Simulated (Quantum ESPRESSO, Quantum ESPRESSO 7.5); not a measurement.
# ordered Ga(1-x)Al(x)As in the cubic cell: a series in the share x of Al

What law, if any, do the results for ordered Ga(1-x)Al(x)As in the cubic cell follow against the share x of Al?

Main program and level: Quantum ESPRESSO 7.5; plane-wave DFT, LDA, GBRV ultrasoft pseudopotentials.

## Step 1: Starting point

Symmetry: F-43m, No. 216, cubic system. The conventional cell has a = 5.646 Å, b = 5.646 Å, c = 5.646 Å, α = 90.00°, β = 90.00°, γ = 90.00°. Nearest to Ga lie 4 As at 2.45 Å. As has 4 Ga at 2.45 Å nearest. Farther neighbours are not listed.

Set-up: Conventional cubic cells; the three axes and the atoms relax, the angles stay right. pwcond (ikind = 0) gives the complex bands along [001] at three points across. Fixed occupations.

## Step 2: Variable-cell relaxation, 0

What the set-up leaves free in this member is relaxed.

Contents of m0.relax.in:

```
&control
  prefix = 'm0.relax'
  outdir = './out'
  pseudo_dir = './pseudo'
  nstep = 60
  forc_conv_thr = 0.0004
  calculation = 'vc-relax'
/
&system
  ibrav = 0
  nat = 8
  ntyp = 2
  ecutwfc = 50
  ecutrho = 250
  occupations = 'fixed'
/
&electrons
  conv_thr = 1e-10
  mixing_beta = 0.6
  electron_maxstep = 120
/
&ions
/
&cell
  cell_dofree = 'xyz'
  press_conv_thr = 0.3
/
ATOMIC_SPECIES
  Ga  69.7230  ga_lda_v1.4.uspp.F.UPF
  As  74.9216  as_lda_v1.uspp.F.UPF
CELL_PARAMETERS angstrom
  5.64650000000000 0.00000000000000 0.00000000000000
  0.00000000000000 5.64650000000000 0.00000000000000
  0.00000000000000 0.00000000000000 5.64650000000000
ATOMIC_POSITIONS crystal
  Ga  0.000000000000 0.000000000000 0.000000000000
  Ga  0.500000000000 0.500000000000 0.000000000000
  Ga  0.500000000000 0.000000000000 0.500000000000
  Ga  0.000000000000 0.500000000000 0.500000000000
  As  0.250000000000 0.250000000000 0.250000000000
  As  0.750000000000 0.750000000000 0.250000000000
  As  0.750000000000 0.250000000000 0.750000000000
  As  0.250000000000 0.750000000000 0.750000000000
K_POINTS automatic
  4 4 4 0 0 0
```

Started as:

```console
OMP_NUM_THREADS=1 mpirun -n 4 pw.x -nk 4 -in m0.relax.in > m0.relax.out
```

Log:

```text
Program PWSCF v.7.5 starts
[citation notice left out]

     Parallel version (MPI & OpenMP), running on       4 processor cores
     Number of MPI processes:                 4
     Threads/MPI process:                     1

     MPI processes distributed on     1 nodes
[...]
Current dimensions of program PWSCF are:
     Max number of different atomic species (ntypx) = 10
     Max number of k-points (npk) =  40000
     Max angular momentum in pseudopotentials (lmaxx) =  4
     Found identity + ( -0.5000 -0.5000  0.0000) symmetry
     This is a supercell, fractional translations are disabled
     Message from routine setup:
     using ibrav=0 with symmetry is DISCOURAGED, use correct ibrav instead

     K-points division:     npool     =       4
     Subspace diagonalization in iterative solution of the eigenvalue problem:
     a serial algorithm will be used

     G-vector sticks info
     --------------------
     sticks:   dense  smooth     PW     G-vecs:    dense   smooth      PW
     Sum        2249    1793    517                80989    57777    8925

     Using Slab Decomposition

     bravais-lattice index     =            0
     lattice parameter (alat)  =      10.6703  a.u.
     unit-cell volume          =    1214.8834 (a.u.)^3
     number of atoms/cell      =            8
     number of atomic types    =            2
     number of electrons       =        96.00
     number of Kohn-Sham states=           48
     kinetic-energy cutoff     =      50.0000  Ry
     charge density cutoff     =     250.0000  Ry
     scf convergence threshold =      1.0E-10
     mixing beta               =       0.6000
     number of iterations used =            8  plain     mixing
     energy convergence thresh.=      1.0E-04
     force convergence thresh. =      4.0E-04
     press convergence thresh. =      3.0E-01
     Exchange-correlation= SLA  PZ   NOGX NOGC
                           (   1   1   0   0   0   0   0)
     nstep                     =           60

     celldm(1)=  10.670339  celldm(2)=   0.000000  celldm(3)=   0.000000
     celldm(4)=   0.000000  celldm(5)=   0.000000  celldm(6)=   0.000000

     crystal axes: (cart. coord. in units of alat)
               a(1) = (   1.000000   0.000000   0.000000 )
               a(2) = (   0.000000   1.000000   0.000000 )
               a(3) = (   0.000000   0.000000   1.000000 )

     reciprocal axes: (cart. coord. in units 2 pi/alat)
               b(1) = (  1.000000  0.000000  0.000000 )
               b(2) = (  0.000000  1.000000  0.000000 )
               b(3) = (  0.000000  0.000000  1.000000 )

     PseudoPot. # 1 for Ga read from file:
     ./pseudo/ga_lda_v1.4.uspp.F.UPF
     Pseudo is Ultrasoft + core correction, Zval = 19.0
     Generated by new atomic code, or converted to UPF format
     Using radial grid of  871 points,  6 beta functions with:
                l(1) =   0
                l(2) =   0
                l(3) =   1
                l(4) =   1
                l(5) =   2
                l(6) =   2
     Q(r) pseudized with  8 coefficients,  rinner =    1.250   1.250   1.250
                                                       1.250   1.250

     PseudoPot. # 2 for As read from file:
     ./pseudo/as_lda_v1.uspp.F.UPF
     Pseudo is Ultrasoft + core correction, Zval =  5.0
     Generated by new atomic code, or converted to UPF format
     Using radial grid of  875 points,  6 beta functions with:
                l(1) =   0
                l(2) =   0
                l(3) =   1
                l(4) =   1
                l(5) =   2
                l(6) =   2
     Q(r) pseudized with  8 coefficients,  rinner =    1.300   1.300   1.300
                                                       1.300   1.300

     atomic species   valence    mass     pseudopotential
     Ga               19.00    69.72300     Ga( 1.00)
     As                5.00    74.92160     As( 1.00)

     24 Sym. Ops. (no inversion) found

   Cartesian axes

     site n.     atom                  positions (alat units)
         1        Ga     tau(   1) = (   0.0000000   0.0000000   0.0000000  )
         2        Ga     tau(   2) = (   0.5000000   0.5000000   0.0000000  )
         3        Ga     tau(   3) = (   0.5000000   0.0000000   0.5000000  )
         4        Ga     tau(   4) = (   0.0000000   0.5000000   0.5000000  )
         5        As     tau(   5) = (   0.2500000   0.2500000   0.2500000  )
         6        As     tau(   6) = (   0.7500000   0.7500000   0.2500000  )
         7        As     tau(   7) = (   0.7500000   0.2500000   0.7500000  )
         8        As     tau(   8) = (   0.2500000   0.7500000   0.7500000  )

     number of k points=    10
                       cart. coord. in units 2pi/alat
        k(    1) = (   0.0000000   0.0000000   0.0000000), wk =   0.0312500
        k(    2) = (   0.0000000   0.0000000   0.2500000), wk =   0.1875000
        k(    3) = (   0.0000000   0.0000000  -0.5000000), wk =   0.0937500
        k(    4) = (   0.0000000   0.2500000   0.2500000), wk =   0.3750000
        k(    5) = (   0.0000000   0.2500000  -0.5000000), wk =   0.3750000
        k(    6) = (   0.0000000  -0.5000000  -0.5000000), wk =   0.0937500
        k(    7) = (   0.2500000   0.2500000   0.2500000), wk =   0.2500000
        k(    8) = (   0.2500000   0.2500000  -0.5000000), wk =   0.3750000
        k(    9) = (   0.2500000  -0.5000000  -0.5000000), wk =   0.1875000
        k(   10) = (  -0.5000000  -0.5000000  -0.5000000), wk =   0.0312500

     Dense  grid:    80989 G-vectors     FFT dimensions: (  54,  54,  54)

     Smooth grid:    57777 G-vectors     FFT dimensions: (  50,  50,  50)

     Estimated max dynamical RAM per process >     151.61 MB

     Estimated total dynamical RAM >     547.11 MB

     Initial potential from superposition of free atoms

     starting charge      91.9992, renormalised to      96.0000
     Starting wfcs are   64 randomized atomic wfcs

     total cpu time spent up to now is        1.6 secs

     per-process dynamical memory:    81.2 Mb

     Self-consistent Calculation

     iteration #  1     ecut=    50.00 Ry     beta= 0.60
     Davidson diagonalization with overlap
     ethr =  1.00E-02,  avg # of iterations =  3.2

     total cpu time spent up to now is        3.7 secs

     total energy              =   -1805.01021015 Ry
     estimated scf accuracy    <      24.84094227 Ry

     iteration #  2     ecut=    50.00 Ry     beta= 0.60
[...]
total energy              =   -1817.73059449 Ry
     estimated scf accuracy    <      14.74205068 Ry

[...]
Total force =     0.000000     Total SCF correction =     0.000000
     SCF correction compared to forces is large: reduce conv_thr to get better values

     Computing stress (Cartesian axis) and pressure

          total   stress  (Ry/bohr**3)                   (kbar)     P=       -1.07
  -0.00000727   0.00000000   0.00000000           -1.07        0.00        0.00
   0.00000000  -0.00000727   0.00000000            0.00       -1.07        0.00
   0.00000000   0.00000000  -0.00000727            0.00        0.00       -1.07

     Energy error            =      4.7E-04 Ry
     Gradient error          =      1.0E-09 Ry/Bohr
     Cell gradient error     =      1.1E+00 kbar

     number of scf cycles    =   3
     number of bfgs steps    =   2

     enthalpy           old  =   -1819.3070985689 Ry
     enthalpy           new  =   -1819.3075700082 Ry

     CASE: enthalpy          _new < enthalpy          _old

     new trust radius        =       0.0032967011 bohr
     new conv_thr            =            1.0E-12 Ry

     new unit-cell volume =   1190.53007 a.u.^3 (   176.41835 Ang^3 )
     density =      5.44587 g/cm^3

CELL_PARAMETERS (angstrom)
   5.608515473   0.000000000   0.000000000
   0.000000000   5.608515473   0.000000000
   0.000000000   0.000000000   5.608515473

ATOMIC_POSITIONS (crystal)
Ga               0.0000000000        0.0000000000        0.0000000000
Ga               0.5000000000        0.5000000000        0.0000000000
Ga               0.5000000000        0.0000000000        0.5000000000
Ga               0.0000000000        0.5000000000        0.5000000000
As               0.2500000007        0.2500000007        0.2500000007
As               0.7499999993        0.7499999993        0.2500000007
As               0.7499999993        0.2500000007        0.7499999993
As               0.2500000007        0.7499999993        0.7499999993

[...]
NEW-OLD atomic charge density approx. for the potential
     New effective cutoffs (rho, wfc):  253.40   50.68

     total cpu time spent up to now is       79.9 secs

     per-process dynamical memory:    99.7 Mb

[...]
!    total energy              =   -1819.30757608 Ry
[...]
Total force =     0.000000     Total SCF correction =     0.000000
[...]
Self-consistent Calculation

     iteration #  1     ecut=    50.00 Ry     beta= 0.60
     Davidson diagonalization with overlap
     c_bands:  1 eigenvalues not converged
     ethr =  1.00E-06,  avg # of iterations = 14.2

     total cpu time spent up to now is      104.7 secs

     total energy              =   -1801.85088215 Ry
     estimated scf accuracy    <      28.92347701 Ry

[...]
iteration # 18     ecut=    50.00 Ry     beta= 0.60
[...]
End of self-consistent calculation

          k = 0.0000 0.0000 0.0000 (  7123 PWs)   bands (ev):

   -86.7097 -86.7097 -86.7097 -86.7097 -86.7097 -86.7097 -86.7096 -86.7096
   -86.7096 -86.7096 -86.7096 -86.7096  -7.7240  -7.7240  -7.7240  -7.6019
    -7.6019  -7.6019  -7.5480  -7.5480  -7.5480  -7.5480  -7.5480  -7.5480
    -7.5445  -7.5445  -7.5445  -7.5158  -7.5158  -7.5014  -7.5014  -7.5014
    -5.6812  -3.0677  -3.0677  -3.0677   0.2806   0.2806   0.2806   4.5106
     4.5106   4.5106   4.5106   4.5106   4.5106   7.2845   7.2845   7.2845

          k = 0.0000 0.0000 0.2517 (  7104 PWs)   bands (ev):

   -86.7097 -86.7097 -86.7097 -86.7097 -86.7097 -86.7097 -86.7097 -86.7096
   -86.7096 -86.7096 -86.7096 -86.7096  -7.7175  -7.7175  -7.7101  -7.6258
    -7.5943  -7.5943  -7.5576  -7.5576  -7.5562  -7.5562  -7.5518  -7.5518
    -7.5397  -7.5361  -7.5361  -7.5191  -7.5137  -7.5052  -7.5052  -7.5035
    -5.4285  -3.7182  -3.0359  -3.0359   0.3713   0.3713   1.2277   4.0198
     4.0198   4.1122   4.1122   4.7743   4.7743   5.2375   6.5952   6.5952

          k = 0.0000 0.0000-0.5034 (  7160 PWs)   bands (ev):

   -86.7097 -86.7097 -86.7097 -86.7097 -86.7097 -86.7097 -86.7097 -86.7097
   -86.7096 -86.7096 -86.7096 -86.7096  -7.7100  -7.7100  -7.6725  -7.6725
    -7.5756  -7.5756  -7.5756  -7.5756  -7.5681  -7.5681  -7.5533  -7.5533
    -7.5288  -7.5288  -7.5279  -7.5279  -7.5111  -7.5111  -7.5086  -7.5086
    -4.7191  -4.7191  -3.0034  -3.0034   0.4743   0.4743   3.0993   3.0993
     3.6083   3.6083   3.7960   3.7960   5.5266   5.5266   5.5266   5.5266

          k = 0.0000 0.2517 0.2517 (  7119 PWs)   bands (ev):

   -86.7097 -86.7097 -86.7097 -86.7097 -86.7096 -86.7096 -86.7096 -86.7096
   -86.7096 -86.7096 -86.7096 -86.7096  -7.7117  -7.7058  -7.7058  -7.6387
    -7.5936  -7.5899  -7.5647  -7.5647  -7.5634  -7.5586  -7.5586  -7.5555
    -7.5332  -7.5332  -7.5313  -7.5182  -7.5142  -7.5082  -7.5062  -7.5062
    -5.1879  -3.5969  -3.5969  -3.1038   0.4744   1.0855   1.0855   3.2666
     4.0625   4.1186   4.1186   4.7070   4.7070   4.9435   5.8536   6.9949

          k = 0.0000 0.2517-0.5034 (  7104 PWs)   bands (ev):

   -86.7097 -86.7097 -86.7097 -86.7097 -86.7096 -86.7096 -86.7096 -86.7096
   -86.7096 -86.7096 -86.7096 -86.7096  -7.7032  -7.7032  -7.6746  -7.6746
    -7.5795  -7.5795  -7.5765  -7.5765  -7.5718  -7.5718  -7.5598  -7.5598
    -7.5247  -7.5247  -7.5245  -7.5245  -7.5124  -7.5124  -7.5100  -7.5100
    -4.5165  -4.5165  -3.3243  -3.3243   0.7536   0.7536   2.4877   2.4877
     3.3228   3.3228   4.7825   4.7825   4.8761   4.8761   5.9308   5.9308

          k = 0.0000-0.5034-0.5034 (  7120 PWs)   bands (ev):

   -86.7097 -86.7097 -86.7097 -86.7097 -86.7096 -86.7096 -86.7096 -86.7096
   -86.7096 -86.7096 -86.7096 -86.7096  -7.6868  -7.6868  -7.6868  -7.6868
    -7.5767  -7.5767  -7.5767  -7.5767  -7.5742  -7.5742  -7.5742  -7.5742
    -7.5178  -7.5178  -7.5178  -7.5178  -7.5155  -7.5155  -7.5155  -7.5155
    -3.9754  -3.9754  -3.9754  -3.9754   1.4967   1.4967   1.4967   1.4967
     3.7796   3.7796   3.7796   3.7796   6.0176   6.0176   6.0176   6.0176

[...]
highest occupied level (ev):     7.2845

!    total energy              =   -1819.30733775 Ry
     estimated scf accuracy    <          6.1E-13 Ry

     The total energy is the sum of the following terms:
     one-electron contribution =   -1619.14418895 Ry
     hartree contribution      =     840.89277065 Ry
     xc contribution           =    -315.62721230 Ry
     ewald contribution        =    -725.42870715 Ry

     convergence has been achieved in  18 iterations

     Forces acting on atoms (cartesian axes, Ry/au):

     atom    1 type  1   force =     0.00000000    0.00000000    0.00000000
     atom    2 type  1   force =     0.00000000    0.00000000    0.00000000
     atom    3 type  1   force =     0.00000000    0.00000000    0.00000000
     atom    4 type  1   force =     0.00000000    0.00000000    0.00000000
     atom    5 type  2   force =    -0.00000002   -0.00000002   -0.00000002
     atom    6 type  2   force =     0.00000002    0.00000002   -0.00000002
     atom    7 type  2   force =     0.00000002   -0.00000002    0.00000002
     atom    8 type  2   force =    -0.00000002    0.00000002    0.00000002

     Total force =     0.000000     Total SCF correction =     0.000000
     SCF correction compared to forces is large: reduce conv_thr to get better values

     Computing stress (Cartesian axis) and pressure

          total   stress  (Ry/bohr**3)                   (kbar)     P=       -0.24
  -0.00000163   0.00000000   0.00000000           -0.24        0.00        0.00
   0.00000000  -0.00000163   0.00000000            0.00       -0.24        0.00
   0.00000000   0.00000000  -0.00000163            0.00        0.00       -0.24

[...]
=------------------------------------------------------------------------------=
   JOB DONE.
=------------------------------------------------------------------------------=
```

Run time: 2.4 min. Hardware: 4 MPI ranks of Arm Neoverse V2, shared host; peak memory 0.71 GiB.

Relaxation path:

```tsv
step	energy less that of the first step (eV)	largest force (eV/Å)	volume (Å³)
1	0.0000	0.0000	180.03
2	-0.0102	0.0000	178.68
3	-0.0166	0.0000	176.67
4	-0.0167	0.0000	176.42
5	-0.0134	0.0000	176.42
```

```tsv
conventional cell, symmetrised	before	after	change
a (Å)	5.646	5.609	-0.7 %
b (Å)	5.646	5.609	-0.7 %
c (Å)	5.646	5.609	-0.7 %
volume (Å³/atom)	22.50	22.05	-2.0 %
```

 The last row is no step: it is a fresh SCF in the final cell with a new plane-wave basis, +3 meV from the row before.

Read from the output:

* free energy: -24752.9373 eV
* valence top, on the run's zero: 7.285 eV

(Part 1 of 6 ends here.)

[Logs are printed without paths, hosts, clocks, repeated set-up lines and the standing remarks that a program may print on its own settings, such as how far it seeks lower states.]

[Hosts, paths, dates, database ids (printed as entryN), source tags and the programs' standing remarks are cut or masked in the printed files.]

[Maps of the electrostatic potential energy from the unnamed code leave out the sawtooth potential of an applied field or a dipole correction, so their vacuum need not be flat; planar profiles and work functions include it.]
